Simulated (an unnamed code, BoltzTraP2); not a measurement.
# Band extrema and thermoelectric coefficients of Rb3SI (invented, antiperovskite type)

How do electrons and holes move in Rb3SI (invented, antiperovskite type)? Find the band edges, their curvature and the transport coefficients against doping.

Program: the unnamed code. Level of theory: DFT LDA, scalar-relativistic, plane waves, PAW. Results are calculated unless marked as measured.

## 1. The structure

Symmetry: Pm-3m, No. 221, cubic system. The conventional cell has a = 6.720 Å, b = 6.720 Å, c = 6.720 Å, α = 90.00°, β = 90.00°, γ = 90.00°. I has 12 Rb at 4.75 Å nearest. S has 6 Rb at 3.36 Å nearest. Nearest to Rb lie 2 S at 3.36 Å. Farther neighbours and most contacts between anions are not listed.

## 2. A first look on a coarse mesh

A cheap first run: it tells metal from semiconductor and sets the mesh and the occupations of what follows.

input.yaml reads:

```yaml
crystal:
  lattice:
    - [6.72, 0.0, 0.0]
    - [0.0, 6.72, 0.0]
    - [0.0, 0.0, 6.72]
  atoms:
    - { symbol: I, position: [0.0, 0.0, 0.0] }
    - { symbol: S, position: [0.5, 0.5, 0.5] }
    - { symbol: Rb, position: [0.5, 0.5, 0.0] }
    - { symbol: Rb, position: [0.5, 0.0, 0.5] }
    - { symbol: Rb, position: [0.0, 0.5, 0.5] }
kpoints:
  mp_grid: { grid: [4, 4, 4] }
hamiltonian:
  xc: lda
scf:
  occupations: { method: gaussian, width: 0.1 }
output:
  forces: true
  stress: true
  eigenvalues: true
```

Command:

```bash
$ dft run input.yaml --threads 4 --pin off --max-ram 9216MiB --backend cpu --events-out ev --progress --plain --runs-dir out
```

Numbers of over 12 decimals in the logs are rounded to 6 here.

Log:

```text
Engine: dft, x86_64-unknown-linux-gnu
Pseudopotentials: kind: paw
Pseudopotential: I, paw, valence charge 17, recommended cutoff 420 eV (normal), I.paw
Pseudopotential: S, paw, valence charge 6, recommended cutoff 420 eV (normal), S.paw
Pseudopotential: Rb, paw, valence charge 9, recommended cutoff 420 eV (normal), Rb.paw
Functional definition: SPW92
  exchange = slater_x
  correlation = pw_c
Crystal: 5 atoms, lattice volume = 303.464 Å³
Basis set: ecut = 420 eV, 6031 PW (Γ)
Bands: 30, of which v1, the nominal top of the filled ones, is band 25 counted from 1 (24 counted from 0)
Symmetry: 48 space group operations
Space group: Pm-3m (ITA 221), of the structure as read, at distance tolerance 6.7e-5 Å
k-points: 10 of 64
Non-local potential: I, projectors of the file, l = 0: 2, l = 1: 2, l = 2: 2, l = 3: 2
Non-local potential: S, projectors of the file, l = 0: 2, l = 1: 2, l = 2: 2
Non-local potential: Rb, projectors of the file, l = 0: 3, l = 1: 2, l = 2: 2
PAW form: soft (Blöchl's): semilocal exchange-correlation on the pseudo side does not see the compensation charge
PAW frozen core: I, regenerated for the run's functional, and the local potential with it (the file was generated under x = pbe(κ = 0.804, μ = 0.219515), c = pbe(β = 0.066725))
PAW frozen core: S, regenerated for the run's functional, and the local potential with it (the file was generated under x = pbe(κ = 0.804, μ = 0.219515), c = pbe(β = 0.066725))
PAW frozen core: Rb, regenerated for the run's functional, and the local potential with it (the file was generated under x = pbe(κ = 0.804, μ = 0.219515), c = pbe(β = 0.066725))
PAW one-centre angular grid: I, 590 points (default); XC on 64 Gauss nodes
PAW one-centre angular grid: S, 110 points (default); XC on 64 Gauss nodes
PAW one-centre angular grid: Rb, 110 points (default); XC on 64 Gauss nodes
Initial density: superposition of atomic densities (neutral atoms: chi_scale 0, normalization atom), corrected by the library's trained network
Initial wavefunctions: pseudopotential atomic-orbital guess
Functional: x = slater, c = lda
SCF iter   1: F=—  HF=-17742.609499 eV  |F-HF|=—  |Δ(HF+E_count)|=         —  Δρ=3.73e-3  dr2=3.87e-2  ethr=1.77e-3  ⟨swp⟩=9.1  Hψ=1390  notcnv=0
preconditioner: auto → Resta (q_TF=auto, 2.020 Å⁻¹)  ε∞=2.3  [insulator: Δε(μ)=1.082 eV  Ē_g=10.902 eV  σ=0.100 eV  W_gap=1.00  n_scr=32 (ndim 8)  ℏωp=12.4 eV  f_vac=0.259  D(μ)=0.00/eV (n_scr^D=0)  ε∞_Penn≈2.3]
SCF iter   2: F=—  HF=-17742.603926 eV  |F-HF|=—  |Δ(HF+E_count)|=   5.57e-3  Δρ=1.93e-3  dr2=9.85e-3  ethr=7.74e-5  ⟨swp⟩=2.2  Hψ=454  notcnv=0
SCF iter   3: F=—  HF=-17742.603296 eV  |F-HF|=—  |Δ(HF+E_count)|=   6.30e-4  Δρ=6.42e-4  dr2=2.75e-3  ethr=1.97e-5  ⟨swp⟩=2.0  Hψ=360  notcnv=0
automatic band count: iteration 3 solves 29 bands in place of 30: the levels show a gap, and the empty bands left out lie too high to hold charge; the band table lists the bands solved (type scf.n_extra_bands for more)
SCF iter   4: F=—  HF=-17742.602927 eV  |F-HF|=—  |Δ(HF+E_count)|=   3.69e-4  Δρ=1.47e-4  dr2=1.05e-4  ethr=5.51e-6  ⟨swp⟩=2.1  Hψ=409  notcnv=0
SCF iter   5: F=—  HF=-17742.602958 eV  |F-HF|=—  |Δ(HF+E_count)|=   3.09e-5  Δρ=4.67e-5  dr2=9.29e-6  ethr=2.11e-7  ⟨swp⟩=2.2  Hψ=484  notcnv=0
SCF iter   6: F=—  HF=-17742.602897 eV  |F-HF|=—  |Δ(HF+E_count)|=   6.07e-5  Δρ=1.16e-5  dr2=4.75e-7  ethr=1.86e-8  ⟨swp⟩=2.0  Hψ=430  notcnv=0
SCF iter   7: F=-17742.602898 eV  HF=-17742.602898 eV  |F-HF|=1.42e-9  |Δ(HF+E_count)|=   5.45e-7  Δρ=1.98e-6  dr2=1.21e-8  ethr=2.00e-10  ⟨swp⟩=9.0  Hψ=1567  notcnv=0
SCF 1 converged in 7 iterations: F = -17742.602898 eV  dr2 = 1.21e-8
  greatest PAW one-centre occupation: 1.000 electrons in one spin orbital (limit 2), on the I atom at site 0 (counted from 0), in its partial waves of l = 2
SCF converged after 7 iterations
Free energy (F): -17742.602898 eV
Harris-Foulkes:  -17742.602898 eV  (|F-HF|=1.42e-9)
Internal energy: -17742.602898 eV  (E = F + TS)
E sigma→0 (E₀):  -17742.602898 eV
Fermi energy:    1.865401 eV
--- Per-component energies (eV) ---
  E_band       = -787.505196
  E_kinetic    = 870.838136
  E_local      = -4776.460767  (includes V_loc(G=0)·N_el)
  E_nonlocal   = 475.502296
  E_hartree    = 1905.024999
  E_xc         = -608.034152
  E_vxc        = -622.060415  (∫ρ·V_xc dr)
  E_paw        = -12799.731397  (= ΣΔE_a)
  E_vpaw       = -545.372939  (= ΣTr[D̂ρ^β])
  E_aug_tail   = 0.000080  (compensation charges beyond the density's cutoff)
  E_ewald      = -2811.490284
  E_core_change = 1.748190  (= ΣΔE_core)
  E_smearing   = -0.000000  (= −TS)
  E_closure    = -0.000000  (closes the sum)
  Σ components = -17742.602898   (vs F -17742.602898, Δ=0.00e0)
--- Forces (eV/Å), atoms counted from 1 ---
  atom   1  I     -0.00000000    -0.00000000    -0.00000000
  atom   2  S      0.00000000    -0.00000000    -0.00000000
  atom   3  Rb     0.00000000     0.00000000    -0.00000000
  atom   4  Rb     0.00000000     0.00000000     0.00000000
  atom   5  Rb     0.00000000     0.00000000     0.00000000
  max |Σ_I F_I| component: 5.21e-30 eV/Å
--- Stress (GPa, compression-positive) ---
       -2.077845      -0.000000       0.000000
       -0.000000      -2.077845       0.000000
        0.000000       0.000000      -2.077845
  P = ⅓ Tr σ = -2.0778 GPa (-20.778 kbar)
--- Band table (eV; the first three rows and the last of 10) ---
  k-point 0: bands = [... 21 lower, -0.3183, 1.3192, 1.3192, 1.3192, 2.4006, 4.2598, 4.2598, 5.2538]
  k-point 1: bands = [... 21 lower, -0.3221, 0.9882, 1.2877, 1.2877, 2.8680, 4.3716, 4.5281, 5.4069]
  k-point 2: bands = [... 21 lower, -0.3259, 0.7260, 1.2574, 1.2574, 3.6553, 3.9379, 4.9853, 5.6717]
  k-point 9: bands = [... 21 lower, -0.3947, 0.6550, 0.6550, 0.6550, 4.7376, 4.7376, 4.7376, 4.9732]
```

Run time: 1.6 s. Hardware: 4 threads of Intel Xeon Platinum 8259CL at 2.50GHz (Skylake/Cascade Lake), shared host; peak memory 0.63 GiB; 5.2 s of CPU time.

Numbers from this step:

```
free energy                         : -17742.6029 eV
pressure                            : -2.078 GPa
energy per atom                     : -3548.5206 eV
volume per atom                     : 60.69 Å³
VBM k                               : 0, 0, 0
CBM k                               : 0, 0, 0
gap on the ground-state mesh        : 1.081 eV
direct gap on the ground-state mesh : 1.081 eV
```

The cell starts stretched (-2.1 GPa), and the mesh shows a gap of 1.08 eV.

## 3. Relaxing the structure, k-mesh 4×4×4

Band edges move by tens of meV for each per cent of volume, so cell and ions are relaxed before anything is read from the bands.

input.yaml: that of step 2 with these lines changed.

```diff
@@ -16,3 +16,3 @@
 scf:
-  occupations: { method: gaussian, width: 0.1 }
+  occupations: { method: gaussian, width: 0.02 }
 output:
@@ -21 +21,6 @@
   eigenvalues: true
+relax:
+  adjacent_minimum: "off"
+  f_tol: 0.005
+  max_steps: 80
+  cell: { stress_tol: 0.05 }
```

Log:

```text
[...]
Crystal: 5 atoms, lattice volume = 303.464 Å³
Basis set: ecut = 420 eV, 6031 PW (Γ)
Bands: 30, of which v1, the nominal top of the filled ones, is band 25 counted from 1 (24 counted from 0)
Symmetry: 48 space group operations
[...]
k-points: 10 of 64
[...]
SCF iter   1: F=—  HF=-17742.609510 eV  |F-HF|=—  |Δ(HF+E_count)|=         —  Δρ=3.73e-3  dr2=3.87e-2  ethr=1.77e-3  ⟨swp⟩=10.3  Hψ=1487  notcnv=0
[...]
SCF iter   7: F=-17742.602898 eV  HF=-17742.602898 eV  |F-HF|=1.10e-9  |Δ(HF+E_count)|=   5.52e-7  Δρ=2.03e-6  dr2=1.29e-8  ethr=2.00e-10  ⟨swp⟩=12.2  Hψ=1757  notcnv=0
SCF 1 converged in 7 iterations: F = -17742.602898 eV  dr2 = 1.29e-8
[...]
relax step   1: F+E_penalty+E_count = -17742.60289770 eV  Δ(F+E_penalty+E_count) = +0.000e0 eV  max|allowed force component| = 1.567e-29 eV/Å  Δτ_max = 0.0000 Å  P = -2.078 GPa  Ω = 303.464 Å³  (7 SCF iters, dr2 threshold 1.00e-7 eV, accepted)
Crystal: 5 atoms, lattice volume = 284.600 Å³
Basis set: ecut = 420 eV, 5497 PW (Γ)
[...]
iter 1 solved again at ethr=1.36e-4 eV; its pass at ethr=3.10e-3 eV (dr2=6.80e-2 eV) is discarded
[...]
SCF iter   7: F=-17742.837518 eV  HF=-17742.837518 eV  |F-HF|=2.87e-8  |Δ(HF+E_count)|=   1.08e-6  Δρ=1.59e-6  dr2=1.47e-8  ethr=1.00e-9  ⟨swp⟩=11.0  Hψ=1574  notcnv=0
SCF 2 converged in 7 iterations: F = -17742.837518 eV  dr2 = 1.47e-8
relax step   2: F+E_penalty+E_count = -17742.83751777 eV  Δ(F+E_penalty+E_count) = -2.346e-1 eV  max|allowed force component| = 2.654e-30 eV/Å  Δτ_max = 0.0000 Å  P = -1.877 GPa  Ω = 284.600 Å³  energy of the carried Pulay correction = +6.355e-4 eV  (7 SCF iters, dr2 threshold 5.00e-7 eV, accepted)
Crystal: 5 atoms, lattice volume = 244.160 Å³
Basis set: ecut = 420 eV, 4801 PW (Γ)
[...]
SCF iter   7: F=-17743.207256 eV  HF=-17743.207256 eV  |F-HF|=2.37e-7  |Δ(HF+E_count)|=   2.05e-6  Δρ=6.29e-6  dr2=1.70e-7  ethr=1.00e-9  ⟨swp⟩=11.5  Hψ=1821  notcnv=0
SCF 3 converged in 7 iterations: F = -17743.207256 eV  dr2 = 1.70e-7
relax step   3: F+E_penalty+E_count = -17743.20725598 eV  Δ(F+E_penalty+E_count) = -3.697e-1 eV  max|allowed force component| = 5.637e-30 eV/Å  Δτ_max = 0.0000 Å  P = -0.866 GPa  Ω = 244.160 Å³  energy of the carried Pulay correction = +2.146e-3 eV  (7 SCF iters, dr2 threshold 5.00e-7 eV, accepted)
[...]
relax step   4: F+E_penalty+E_count = -17743.24137997 eV  Δ(F+E_penalty+E_count) = -3.412e-2 eV  max|allowed force component| = 5.558e-30 eV/Å  Δτ_max = 0.0000 Å  P = +0.627 GPa  Ω = 217.762 Å³  energy of the carried Pulay correction = +3.259e-3 eV  (7 SCF iters, dr2 threshold 5.00e-7 eV, accepted)
[...]
relax step   5: F+E_penalty+E_count = -17743.25773894 eV  Δ(F+E_penalty+E_count) = -1.636e-2 eV  max|allowed force component| = 9.154e-31 eV/Å  Δτ_max = 0.0000 Å  P = -0.077 GPa  Ω = 228.114 Å³  energy of the carried Pulay correction = +2.809e-3 eV  (6 SCF iters, dr2 threshold 5.00e-7 eV, accepted)
[...]
relax step   6: F+E_penalty+E_count = -17743.25809104 eV  Δ(F+E_penalty+E_count) = -3.521e-4 eV  max|allowed force component| = 4.828e-29 eV/Å  Δτ_max = 0.0000 Å  P = -0.005 GPa  Ω = 226.937 Å³  energy of the carried Pulay correction = +2.859e-3 eV  (6 SCF iters, dr2 threshold 1.47e-8 eV, accepted)
[...]
SCF iter   6: F=-17743.256063 eV  HF=-17743.256063 eV  |F-HF|=0.00e0  |Δ(HF+E_count)|=  8.73e-11  Δρ=6.64e-8  dr2=8.37e-12  ethr=1.00e-12  ⟨swp⟩=4.9  Hψ=1405  notcnv=0
SCF 7 converged in 6 iterations: F = -17743.256063 eV  dr2 = 8.37e-12
relax step   7: F+E_penalty+E_count = -17743.25606292 eV  Δ(F+E_penalty+E_count) = +2.028e-3 eV  max|allowed force component| = 4.849e-29 eV/Å  Δτ_max = 0.0000 Å  P = -0.010 GPa  Ω = 226.937 Å³  stress off target by 9.94e-3 GPa  SCF on the basis re-selected at this cell (its energy is not comparable with the rows above)  (6 SCF iters)
basis re-selected at this cell: Δ(F+E_penalty+E_count) = +2.028e-3 eV, ΔP = -0.005 GPa vs the last step (what re-selecting the basis moved, of the pressure what is left beyond the Pulay correction that the steps carried, after the strain that the cell walked since its last selection, with what the two solves' SCF thresholds leave and, on support functions, any second-order correction that the steps lacked; it is no m [...]
SCF converged after 6 iterations
Free energy (F): -17743.256063 eV
[...]
Internal energy: -17743.256063 eV  (E = F + TS)
E sigma→0 (E₀):  -17743.256063 eV
Fermi energy:    3.781365 eV
[...]
--- Stress (GPa, compression-positive) ---
       -0.009940       0.000000       0.000000
        0.000000      -0.009940       0.000000
        0.000000       0.000000      -0.009940
  P = ⅓ Tr σ = -0.0099 GPa (-0.099 kbar)
--- Band table (eV; the first three rows and the last of 10) ---
  k-point 0: bands = [... 21 lower, 1.0233, 3.2705, 3.2705, 3.2705, 4.2918, 5.8760, 5.8760, 6.8529, ... 1 higher]
  k-point 1: bands = [... 21 lower, 1.0032, 2.6974, 3.2049, 3.2049, 4.8937, 6.2080, 6.2383, 7.0448, ... 1 higher]
  k-point 2: bands = [... 21 lower, 0.9833, 2.2375, 3.1451, 3.1451, 5.6518, 6.4195, 6.7185, 7.3850, ... 1 higher]
  k-point 9: bands = [... 21 lower, 0.9027, 2.0425, 2.0425, 2.0425, 6.7439, 6.7439, 6.7439, 6.9391, ... 1 higher]
--- Relaxed structure (6 steps of the walk, 6 accepted, 1 SCFs on fresh bases) ---
  F+E_penalty+E_count = -17743.25606292 eV   max|allowed force component| = 4.849e-29 eV/Å   (the final SCF, on the basis selected at the relaxed cell)
  cell:  # Å, volume = 226.9375 Å³
    - [6.099610, 0, 0]
    - [0, 6.099610, 0.0]
    - [0, 0.0, 6.099610]
  atoms:
    - { symbol: I, position: [0, 0, 0] }
    - { symbol: S, position: [0.500000, 0.500000, 0.500000] }
    - { symbol: Rb, position: [0.500000, 0.500000, 0] }
    - { symbol: Rb, position: [0.500000, 0, 0.500000] }
    - { symbol: Rb, position: [0, 0.500000, 0.500000] }
```

The job ended after 13 s (4 threads; peak memory 0.68 GiB; 46 s of CPU time).

The steps of the relaxation:

```tsv
step	energy less that of the first step (eV)	largest force component (eV/Å)	pressure (GPa)	volume (Å³)
1	0.0000	0.0000	-2.08	303.46
2	-0.2346	0.0000	-1.88	284.60
3	-0.6044	0.0000	-0.87	244.16
4	-0.6385	0.0000	0.63	217.76
5	-0.6548	0.0000	-0.08	228.11
6	-0.6552	0.0000	-0.01	226.94
7*	-0.6532	0.0000	-0.01	226.94
```

Relaxation steps marked * repeat the geometry before them on a plane-wave basis chosen anew for their cell, so energy and pressure can jump there.

Forces are held to the 48 operations that the run works with; a distortion that breaks them can't arise in this run.

```tsv
conventional cell, symmetrised	before	after	change
a (Å)	6.720	6.100	-9.2 %
b (Å)	6.720	6.100	-9.2 %
c (Å)	6.720	6.100	-9.2 %
volume (Å³/atom)	60.69	45.39	-25.2 %
```

Final coordinates:

```xyz
5
Lattice="6.0996 0.0000 0.0000 0.0000 6.0996 0.0000 0.0000 0.0000 6.0996" Properties=species:S:1:pos:R:3 pbc="T T T"
I     0.0000    0.0000    0.0000
S     3.0498    3.0498    3.0498
Rb    3.0498    3.0498    0.0000
Rb    3.0498    0.0000    3.0498
Rb    0.0000    3.0498    3.0498
```

Numbers from this step:

| Quantity | Value |
| --- | --- |
| free energy | -17743.2561 eV |
| pressure | -0.009940 GPa |
| energy per atom | -3548.6512 eV |
| volume per atom | 45.39 Å³ |
| gap on the ground-state mesh | 1.021 eV |
| direct gap on the ground-state mesh | 1.021 eV |

The relaxation ends with a pressure of -0.01 GPa.

## 4. Relaxation, k-mesh 6×6×6

This relaxation starts from the cell in which the run before ended, with a plane-wave basis chosen for that cell.

input.yaml: that of step 3 with these lines changed.

```diff
@@ -2,5 +2,5 @@
   lattice:
-    - [6.72, 0.0, 0.0]
-    - [0.0, 6.72, 0.0]
-    - [0.0, 0.0, 6.72]
+    - [6.0996100136, 0.0, 0.0]
+    - [0.0, 6.0996100136, 0.0]
+    - [0.0, 0.0, 6.0996100136]
   atoms:
@@ -12,3 +12,3 @@
 kpoints:
-  mp_grid: { grid: [4, 4, 4] }
+  mp_grid: { grid: [6, 6, 6] }
 hamiltonian:
```

Log:

```text
[...]
Crystal: 5 atoms, lattice volume = 226.937 Å³
Basis set: ecut = 420 eV, 4385 PW (Γ)
Bands: 30, of which v1, the nominal top of the filled ones, is band 25 counted from 1 (24 counted from 0)
Symmetry: 48 space group operations
[...]
k-points: 20 of 216
[...]
--- Relaxed structure (1 steps of the walk, 1 accepted, 1 SCFs on fresh bases) ---
[...]
cell:  # Å, volume = 226.9375 Å³
    - [6.0996100136, 0.0, 0.0]
    - [0.0, 6.0996100136, 0.0]
    - [0.0, 0.0, 6.0996100136]
  atoms:
    - { symbol: I, position: [0.0, 0.0, 0.0] }
    - { symbol: S, position: [0.5, 0.5, 0.5] }
    - { symbol: Rb, position: [0.5, 0.5, 0.0] }
    - { symbol: Rb, position: [0.5, 0.0, 0.5] }
    - { symbol: Rb, position: [0.0, 0.5, 0.5] }
[key lines of the parts left out:]
SCF converged after 6 iterations
Free energy (F): -17743.257716 eV
Fermi energy:    3.779874 eV
P = ⅓ Tr σ = -0.0137 GPa (-0.137 kbar)
```

Wall time 4.7 s (4 threads); peak memory 0.64 GiB; 17 s of CPU time.

Little changed from the start: no atom moved by 0.005 Å and no cell edge by 0.1 %.

This step gave:

```yaml
free_energy: -17743.2577 eV
pressure: -0.01368 GPa
energy_per_atom: -3548.6515 eV
gap_on_the_ground_state_mesh: 1.024 eV
direct_gap_on_the_ground_state_mesh: 1.024 eV
```

The value for the gap on the ground-state mesh stays at 1.02 eV, as in step 3 (changed since: k-mesh 6×6×6).

## 5. Tight relaxation

The runs that follow take small differences, which need a base closer to rest than an ordinary relaxation gives.

input.yaml: that of step 4 with these lines changed.

```diff
@@ -16,3 +16,3 @@
 scf:
-  occupations: { method: gaussian, width: 0.02 }
+  occupations: { method: fixed }
 output:
@@ -23,4 +23,4 @@
   adjacent_minimum: "off"
-  f_tol: 0.005
-  max_steps: 80
-  cell: { stress_tol: 0.05 }
+  f_tol: 0.001
+  max_steps: 60
+  cell: { stress_tol: 0.01 }
```

Log:

```text
[...]
Crystal: 5 atoms, lattice volume = 226.937 Å³
Basis set: ecut = 420 eV, 4385 PW (Γ)
Bands: 30, of which v1, the nominal top of the filled ones, is band 25 counted from 1 (24 counted from 0)
Symmetry: 48 space group operations
[...]
k-points: 20 of 216
[...]
--- Relaxed structure (2 steps of the walk, 2 accepted, 1 SCFs on fresh bases) ---
[...]
cell:  # Å, volume = 226.8514 Å³
    - [6.098839, 0, 0.0]
    - [0, 6.098839, 0.0]
    - [0.0, 0.0, 6.098839]
  atoms:
    - { symbol: I, position: [0, 0, 0] }
    - { symbol: S, position: [0.5, 0.5, 0.5] }
    - { symbol: Rb, position: [0.5, 0.5, 0] }
    - { symbol: Rb, position: [0.5, 0, 0.5] }
    - { symbol: Rb, position: [0, 0.5, 0.5] }
[key lines of the parts left out:]
SCF converged after 8 iterations
Free energy (F): -17743.257726 eV
Fermi energy:    3.270781 eV
P = ⅓ Tr σ = -0.0084 GPa (-0.084 kbar)
```

Run time: 8.3 s. Hardware: 4 threads; peak memory 0.6 GiB; 30 s of CPU time.

Little changed from the start: no atom moved by 0.005 Å and no cell edge by 0.1 %.

This step gave:

* pressure: -0.008409 GPa
* volume per atom: 45.37 Å³

(Part 1 of 2 ends here.)

[Launcher and loader lines and one remark on files are left out of these logs.]

[Logs are printed without paths, hosts, clocks, repeated set-up lines and the standing remarks that a program may print on its own settings, such as how far it seeks lower states.]

[Hosts, paths, dates, database ids (printed as entryN), source tags and the programs' standing remarks are cut or masked in the printed files.]
